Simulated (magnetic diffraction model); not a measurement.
# Solving a magnetic structure from powder neutron data: Ho2Rh7

Space group R-3m (no. 166), a = 5.1380 Å, c = 37.4270 Å.

| site | atom | x | y | z |
| --- | --- | --- | --- | --- |
| 6c | Ho | 1/3 | 2/3 | 0.8147 |
| 6c | Ho | 0 | 0 | 0.9500 |
| 18h | Rh | 0.5018 | 0.0037 | 0.8908 |
| 9e | Rh | 0 | 1/2 | 0 |
| 6c | Rh | 0 | 0 | 0.7230 |
| 3b | Rh | 2/3 | 1/3 | 5/6 |
| 6c | Rh | 2/3 | 1/3 | 0.7205 |

This is a made-up structure (elements placed in a structure type, unrelaxed), so the numbers test the method and describe no known phase.

Only Ho is taken to order (form factors of Ho3+); orders and moment sizes are assumed, and not adapted to the symmetry. Radiation: neutrons of λ = 1.8 Å, 5° to 55°; isotropic B of 0.32 Å² (Ho) and 0.41 Å² (Rh). Simulated constant-wavelength pattern: nuclear and magnetic terms add, the magnetic one as |2.695 fm × Σ f S⊥ exp(2πi Q·r) exp(−B s²)|², summed over all Q at one angle with the factor 1/(sin²θ cos θ). For collinear order S is the moment m, which repeats by lattice and centring translations R with the sign exp(−2πi k·R). Free-ion form factors, Sears's scattering lengths of 1992, no absorption; a label names one of the reflections at its angle. The strongest nuclear line in the range is 100, and lines under 0.2 are left out.

Above the ordering temperature:

```
2θ (°)     index      I
  8.27   (0 0 3)    0.2
 23.50   (1 0 1)    2.1
 24.00   (0 1 2)    0.3
 32.42   (0 1 8)    0.2
 33.54  (0 0 12)    1.0
 36.63  (1 0 10)   18.0
 38.90  (0 1 11)   14.2
 41.02   (1 1 0)   26.7
 43.72  (1 0 13)    0.3
 46.25  (0 1 14)    4.1
 47.81   (0 2 1)   29.5
 48.08   (2 0 2)    9.1
 48.63   (1 1 9)  100.0
 49.14   (0 2 4)    3.8
 49.92   (2 0 5)    4.3
 51.30  (0 0 18)   22.8
 51.53  (1 0 16)    1.3
 51.97   (0 2 7)    7.7
 53.22   (2 0 8)   25.2
 53.98  (1 1 12)    5.8
 54.27  (0 1 17)   12.9
```

Below it (cell unchanged):

```
2θ (°)      I
  8.27    0.2
 23.38  227.3
 23.50    2.1
 24.00    0.3
 25.31   13.5
 27.97    1.7
 29.62    6.4
 32.42    0.2
 33.42   12.9
 33.54    1.0
 35.53   37.0
 36.63   18.0
 38.90   14.2
 40.07    9.4
 41.02   26.7
 41.24   40.4
 43.02    3.6
 43.72    0.3
 46.25    4.1
 47.54    0.7
 47.74   44.6
 47.81   29.5
 48.08    9.1
 48.63  100.0
 48.81    3.3
 49.14    3.8
 49.92    4.3
 50.38    0.6
 51.17   52.1
 51.30   22.8
 51.40    2.4
 51.53    1.3
 51.97    7.7
 53.22   25.2
 53.90    6.6
 53.98    5.8
```
(The table stops after 36 lines; 1 more lie at higher angle.)

**Question.** Find the propagation vector, then choose among these models:
A. collinear moments along [001], 7.8 μB on Ho; signs + at (1/3, 2/3, 0.8147), + at (0, 0, 0.9500), + at (0, 0, 0.8520), + at (1/3, 2/3, 0.7167)
B. collinear moments along [120], 7.8 μB on Ho; signs + at (1/3, 2/3, 0.8147), + at (0, 0, 0.9500), + at (0, 0, 0.8520), + at (1/3, 2/3, 0.7167)
C. collinear moments along [120], 7.8 μB on Ho; signs + at (1/3, 2/3, 0.8147), − at (0, 0, 0.9500), − at (0, 0, 0.8520), + at (1/3, 2/3, 0.7167)
D. collinear moments along [001], 7.8 μB on Ho; signs + at (1/3, 2/3, 0.8147), − at (0, 0, 0.9500), − at (0, 0, 0.8520), + at (1/3, 2/3, 0.7167)

The new lines index as (0 1 1/2) at 23.38°, (0 1 7/2) at 25.31°, (1 0 11/2) at 27.97° and (0 1 13/2) at 29.62°, that is as H ± k with k = (0 0 3/2). Half indices mean that the moments reverse under translations with k·R a half-integer, and the magnetic cell has twice the primitive volume.

Magnetic intensity, observed (below minus above) and for each model:

| 2θ (°) | index | observed | A | B | C | D |
| --- | --- | --- | --- | --- | --- | --- |
| 20.78 | (0 0 15/2) | <0.2 | <0.2 | 49.9 | <0.2 | <0.2 |
| 23.38 | (0 1 1/2) | 227.3 | 23.5 | 11.8 | 114.5 | 227.3 |
| 24.36 | (1 0 5/2) | <0.2 | 111.8 | 65.8 | <0.2 | <0.2 |
| 29.25 | (0 0 21/2) | <0.2 | <0.2 | 3.2 | 49.1 | <0.2 |
| 35.53 | (0 1 19/2) | 37.0 | 5.7 | 10.1 | 65.8 | 37.0 |
| 41.24 | (1 1 3/2) | 40.4 | 73.7 | 37.6 | 20.6 | 40.4 |
| 47.74 | (2 0 1/2) | 44.6 | 4.6 | 2.3 | 22.4 | 44.6 |
| 51.17 | (1 1 21/2) | 52.1 | 3.4 | 3.5 | 53.2 | 52.1 |

Model D matches.

The absence at (0 0 15/2) is telling: the sublattices cancel there.

The structure used: k = (0 0 3/2), collinear moments along [001], 7.8 μB on Ho; signs + at (1/3, 2/3, 0.8147), − at (0, 0, 0.9500), − at (0, 0, 0.8520), + at (1/3, 2/3, 0.7167).

[Logs are printed without paths, hosts, clocks, repeated set-up lines and the standing remarks that a program may print on its own settings, such as how far it seeks lower states.]
